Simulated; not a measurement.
# Electron scattering at the Σ3 (111) boundary in fcc Cu, part 3 of 3

How much does the Σ3 (111) boundary in fcc Cu reflect electrons?

unnamed code; plane-wave DFT, PBEsol, PAW files; relaxation of a bicrystal slab with its lowest layers held; PAW set soft_1 (the session's first sound run).

So far. Step 3 (Transmission across the boundary): The larger of the two leads' potential steps is 9 meV from period to period, small in itself. The program estimates the junction's conductance to 3.7 % from the k-mesh, 0.1 % from the leads' distance from neutral and 0.2 % from their steps. Step 4 (Specific resistance): Averaged over the energies near the Fermi level, 97.3 % of the channels pass, which makes 0.0252 fΩ m².

## 5. Single-crystal slab for reference

The free faces cost energy too. A single-crystal slab with the same faces and held layers is relaxed, so that they cancel.

This step: plane-wave DFT, PBEsol, PAW files; relaxation of a single-crystal slab with its lowest layers held; PAW set soft_1.

System of this step: Cu slab, plane (1, 1, 1). The cell holds 10 atoms: 10 Cu. Cell: a = 2.556 Å, b = 2.556 Å, c = 29.784 Å, α = 90.0°, β = 90.0°, γ = 120.0°. It derives from Cu. Vacuum lies along c.

The input, input.yaml:

```yaml
crystal:
  lattice:
    - [2.5561627297, 0.0, 0.0]
    - [-1.2780813649, 2.2137018601, 0.0]
    - [0.0, 0.0, 29.7838831619]
  atoms:
    - { symbol: Cu, position: [0.9999999998, 0.9999999999, 0.1678760279] }
    - { symbol: Cu, position: [0.3333333332, 0.6666666665, 0.2379507766] }
    - { symbol: Cu, position: [0.6666666665, 0.3333333332, 0.3080255254] }
    - { symbol: Cu, position: [0.9999999999, 0.9999999999, 0.3781002741] }
    - { symbol: Cu, position: [0.3333333332, 0.6666666666, 0.4481750228] }
    - { symbol: Cu, position: [0.6666666666, 0.3333333333, 0.5182497716] }
    - { symbol: Cu, position: [0.9999999999, 1.0, 0.5883245203] }
    - { symbol: Cu, position: [0.3333333333, 0.6666666666, 0.6583992691] }
    - { symbol: Cu, position: [0.6666666666, 0.3333333333, 0.7284740178] }
    - { symbol: Cu, position: [0.0, 0.0, 0.7985487665] }
kpoints:
  mp_grid: { grid: [10, 10, 1] }
hamiltonian:
  xc: pbesol
  pseudopotentials: { kind: paw, paw: { folder: soft_1 }, xc_functional: pbe }
scf:
  occupations: { method: fermi_dirac, width: 0.1 }
relax:
  f_tol: 0.03
  max_steps: 80
  constraints: [{ sites: [0, 1] }]
```

The run is started by

```sh
> dft run input.yaml --threads 4 --pin off --max-ram 15360MiB --backend cpu --events-out ev --progress --plain --runs-dir out
```

Numbers of over 12 decimals in the logs are rounded to 6 here.

The program printed:

```text
Warning: crystal.symmetry: narrowed to the stabiliser of the relax constraints — unitary ops 12 → 6; lowered at sites 0, 1, 8, 9 (the operations that carried what is held of a site onto what its image site leaves free; the constrained walk keeps no symmetry that its constraints do not admit)
[...]
Crystal: 10 atoms, lattice volume = 168.535 Å³
Basis set: ecut = 420 eV, 3357 PW (Γ), exchange–correlation on 36×36×400 points (8 copies of the dense FFT grid, shifted against one another)
Bands: 114, of which v1, the nominal top of the filled ones, is band 95 counted from 1 (94 counted from 0)
Symmetry: 6 space group operations
k-points: 14 of 100 (time reversal used)
[...]
SCF iter   1: F=—  HF=-65897.038824 eV  |F-HF|=—  |Δ(HF+E_count)|=         —  Δρ=2.43e-1  dr2=5.94e1  ethr=3.10e-3  ⟨swp⟩=5.6  Hψ=5615  notcnv=0  defer=37
[...]
SCF iter  10: F=-65886.522293 eV  HF=-65886.522300 eV  |F-HF|=6.90e-6  |Δ(HF+E_count)|=   3.54e-6  Δρ=6.56e-5  dr2=1.08e-5  ethr=1.18e-8  ⟨swp⟩=3.2  Hψ=5471  notcnv=0
SCF 1 converged in 10 iterations: F = -65886.522293 eV  dr2 = 1.08e-5
[...]
relax step   1: F+E_penalty+E_count = -65886.52229295 eV  Δ(F+E_penalty+E_count) = +0.000e0 eV  max|allowed force component| = 3.109e-1 eV/Å  Δτ_max = 0.0000 Å  (10 SCF iters, dr2 threshold 2.25e-5 eV, accepted)
[...]
SCF iter   9: F=-65886.569238 eV  HF=-65886.569237 eV  |F-HF|=6.37e-7  |Δ(HF+E_count)|=   4.95e-6  Δρ=3.80e-5  dr2=3.77e-6  ethr=3.18e-9  ⟨swp⟩=3.3  Hψ=6402  notcnv=0
SCF 2 converged in 9 iterations: F = -65886.569238 eV  dr2 = 3.77e-6
[...]
relax step   2: F+E_penalty+E_count = -65886.56923766 eV  Δ(F+E_penalty+E_count) = -4.694e-2 eV  max|allowed force component| = 2.012e-1 eV/Å  Δτ_max = 0.1934 Å  (9 SCF iters, dr2 threshold 6.04e-6 eV, accepted)
[...]
SCF iter   9: F=-65886.594002 eV  HF=-65886.594001 eV  |F-HF|=6.89e-7  |Δ(HF+E_count)|=   6.52e-6  Δρ=4.10e-5  dr2=2.28e-6  ethr=1.33e-9  ⟨swp⟩=3.6  Hψ=6696  notcnv=0
SCF 3 converged in 9 iterations: F = -65886.594002 eV  dr2 = 2.28e-6
relax step   3: F+E_penalty+E_count = -65886.59400169 eV  Δ(F+E_penalty+E_count) = -2.476e-2 eV  max|allowed force component| = 5.022e-2 eV/Å  Δτ_max = 0.1923 Å  (9 SCF iters, dr2 threshold 2.53e-6 eV, accepted)
[...]
SCF iter  11: F=-65886.601077 eV  HF=-65886.601077 eV  |F-HF|=2.39e-8  |Δ(HF+E_count)|=   2.94e-7  Δρ=4.52e-6  dr2=3.73e-8  ethr=5.26e-11  ⟨swp⟩=4.5  Hψ=5297  notcnv=0
SCF 4 converged in 11 iterations: F = -65886.601077 eV  dr2 = 3.73e-8
relax step   4: F+E_penalty+E_count = -65886.60107740 eV  Δ(F+E_penalty+E_count) = -7.076e-3 eV  max|allowed force component| = 2.528e-2 eV/Å  Δτ_max = 0.1619 Å  (11 SCF iters, accepted)
SCF converged after 11 iterations
Free energy (F): -65886.601077 eV
[...]
Internal energy: -65886.494978 eV  (E = F + TS)
E sigma→0 (E₀):  -65886.548028 eV
Entropy (-TS):   -0.106099 eV (-10.610 meV/atom)
Fermi energy:    9.900321 eV
[...]
--- Forces (eV/Å), atoms counted from 1 ---
  atom   1  Cu     0.00000000    -0.00000000     0.29237438
  atom   2  Cu    -0.00000000    -0.00000000    -0.30880868
  atom   3  Cu     0.00000000     0.00000000    -0.01423957
  atom   4  Cu     0.00000000     0.00000000     0.00189009
  atom   5  Cu     0.00000000     0.00000000     0.00157282
  atom   6  Cu     0.00000000    -0.00000000     0.00623535
  atom   7  Cu    -0.00000000    -0.00000000     0.00889563
  atom   8  Cu    -0.00000000    -0.00000000     0.02528201
  atom   9  Cu     0.00000000     0.00000000     0.00408754
  atom  10  Cu    -0.00000000     0.00000000    -0.01722335
  max |Σ_I F_I| component: 6.62e-5 eV/Å
--- Relaxed structure (4 steps of the walk, 4 accepted, 0 SCFs on fresh bases) ---
  F+E_penalty+E_count = -65886.60107740 eV   max|allowed force component| = 2.528e-2 eV/Å
  atoms:
    - { symbol: Cu, position: [1.0, 1.000000, 0.167876] }
    - { symbol: Cu, position: [0.333333, 0.666667, 0.23795077661] }
    - { symbol: Cu, position: [0.666667, 0.333333, 0.305469] }
    - { symbol: Cu, position: [1.0, 1.000000, 0.373370] }
    - { symbol: Cu, position: [0.333333, 0.666667, 0.441183] }
    - { symbol: Cu, position: [0.666667, 0.333333, 0.509153] }
    - { symbol: Cu, position: [1.0, 1.000000, 0.577013] }
    - { symbol: Cu, position: [0.333333, 0.666667, 0.645052] }
    - { symbol: Cu, position: [0.666667, 0.333333, 0.712857] }
    - { symbol: Cu, position: [-1.1787132631655575e-17, -4.8662127403067205e-18, 0.780450] }
```

Wall time 42 s (4 threads of Arm Neoverse V1, shared host); peak memory 0.72 GiB; 2.6 min of CPU time.

Relaxation path:

| step | energy less that of the first step (eV) | largest force component (eV/Å) |
| --- | --- | --- |
| 1 | 0.0000 | 0.3109 |
| 2 | -0.0469 | 0.2012 |
| 3 | -0.0717 | 0.0502 |
| 4 | -0.0788 | 0.0253 |

The atoms that moved most (Å):

| atom | dx | dy | dz | length |
| --- | --- | --- | --- | --- |
| Cu10 | 0.000 | 0.000 | -0.539 | 0.539 |
| Cu9 | 0.000 | 0.000 | -0.465 | 0.465 |
| Cu8 | 0.000 | 0.000 | -0.398 | 0.398 |
| Cu7 | 0.000 | 0.000 | -0.337 | 0.337 |
| Cu6 | 0.000 | 0.000 | -0.271 | 0.271 |
| Cu5 | 0.000 | 0.000 | -0.208 | 0.208 |
| Cu4 | 0.000 | 0.000 | -0.141 | 0.141 |
| Cu3 | 0.000 | 0.000 | -0.076 | 0.076 |

The relaxed structure:

```cif
data_structure
_symmetry_space_group_name_H-M 'P 1'
_symmetry_Int_Tables_number 1
_cell_length_a 2.5562
_cell_length_b 2.5562
_cell_length_c 29.7839
_cell_angle_alpha 90.000
_cell_angle_beta 90.000
_cell_angle_gamma 120.000
_cell_volume 168.53
loop_
_atom_site_label
_atom_site_type_symbol
_atom_site_fract_x
_atom_site_fract_y
_atom_site_fract_z
_atom_site_occupancy
Cu1 Cu 0.00000 0.00000 0.16788 1
Cu2 Cu 0.33333 0.66667 0.23795 1
Cu3 Cu 0.66667 0.33333 0.30547 1
Cu4 Cu 0.00000 0.00000 0.37337 1
Cu5 Cu 0.33333 0.66667 0.44118 1
Cu6 Cu 0.66667 0.33333 0.50915 1
Cu7 Cu 0.00000 0.00000 0.57701 1
Cu8 Cu 0.33333 0.66667 0.64505 1
Cu9 Cu 0.66667 0.33333 0.71286 1
Cu10 Cu 0.00000 0.00000 0.78045 1
```

This step gave:

| Quantity | Value |
| --- | --- |
| free energy | -65886.6011 eV |
| energy at zero smearing | -65886.5480 eV |
| Fermi energy | 9.900 eV |

The largest force component on a free atom ends at 0.025 eV/Å, under the tolerance of 0.03, after 4 steps.

## 6. Bulk reference

The perfect crystal gives the energy per atom, for the atoms by which bicrystal and slab differ.

This step: plane-wave DFT, PBEsol, PAW files; bulk reference; PAW set soft_1.

System of this step: Cu. It takes space group Fm-3m (No. 225, cubic). Conventional cell: a = 3.615 Å, b = 3.615 Å, c = 3.615 Å, α = 90.00°, β = 90.00°, γ = 90.00°. Cu has 12 Cu at 2.56 Å nearest.

input.yaml, the sections that differ from step 5:

```yaml
crystal:
  lattice:
    - [0.0, 1.80748, 1.80748]
    - [1.80748, 0.0, 1.80748]
    - [1.80748, 1.80748, 0.0]
  atoms:
    - { symbol: Cu, position: [0.0, 0.0, 0.0] }
kpoints:
  mp_grid: { grid: [21, 21, 21] }
# hamiltonian, scf: as in step 5
# relax: removed
```

The program printed:

```text
[...]
Crystal: 1 atoms, lattice volume = 11.810 Å³
Basis set: ecut = 420 eV, 259 PW (Γ)
Bands: 14, of which v1, the nominal top of the filled ones, is band 10 counted from 1 (9 counted from 0)
Symmetry: 48 space group operations
[...]
k-points: 286 of 9261
[...]
SCF iter   1: F=—  HF=-6589.862719 eV  |F-HF|=—  |Δ(HF+E_count)|=         —  Δρ=2.93e-1  dr2=6.03e0  ethr=3.10e-3  ⟨swp⟩=4.9  Hψ=19000  notcnv=0
[...]
SCF iter   7: F=-6588.773845 eV  HF=-6588.773845 eV  |F-HF|=4.03e-10  |Δ(HF+E_count)|=   2.59e-9  Δρ=3.40e-6  dr2=8.02e-10  ethr=4.75e-10  ⟨swp⟩=2.0  Hψ=6916  notcnv=0
SCF 1 converged in 7 iterations: F = -6588.773845 eV  dr2 = 8.02e-10
[...]
SCF converged after 7 iterations
Free energy (F): -6588.773845 eV
[...]
Internal energy: -6588.762860 eV  (E = F + TS)
E sigma→0 (E₀):  -6588.768352 eV
Entropy (-TS):   -0.010985 eV (-10.985 meV/atom)
Fermi energy:    16.186307 eV
[...]
```

Wall time 1 s (4 threads); peak memory 0.3 GiB.

This step gave:

* free energy: -6588.7738 eV
* energy at zero smearing: -6588.7684 eV
* Fermi energy: 16.19 eV

## 7. Boundary energy

This step: plane-wave DFT, PBEsol, PAW files; bicrystal less single-crystal slab less bulk atoms, a boundary area; PAW set soft_1.

Numbers from this step:

* excess energy of the cell: 0.01115 eV
* boundary energy: 0.03157 J/m²

The boundary costs 0.032 J/m².

By hand: 0.0112 eV / 5.659 Å² × 16.02 = 0.0316 J/m².

## 8. Summary of results

| Item | Value |
| --- | --- |
| specific resistance of the boundary | 0.0252 fΩ m² |
| share of channels that pass | 0.973 |
| boundary energy | 0.0316 J/m² |

**Reading.** The boundary has a specific resistance of 0.025 fΩ m² and an energy of 0.032 J/m². The boundary reflects 2.7 % of the channels; 0.025 fΩ m² is 0.25×10⁻¹² Ω·cm². That equals the resistance of 1.5 nm of bulk Cu at 300 K (measured 1.725 µΩ cm, CRC Handbook of Chemistry and Physics, 84th ed., 2003, Electrical Resistivity of Pure Metals).

[Logs are printed without paths, hosts, clocks, repeated set-up lines and the standing remarks that a program may print on its own settings, such as how far it seeks lower states.]

[Hosts, paths, dates, database ids (printed as entryN), source tags and the programs' standing remarks are cut or masked in the printed files.]
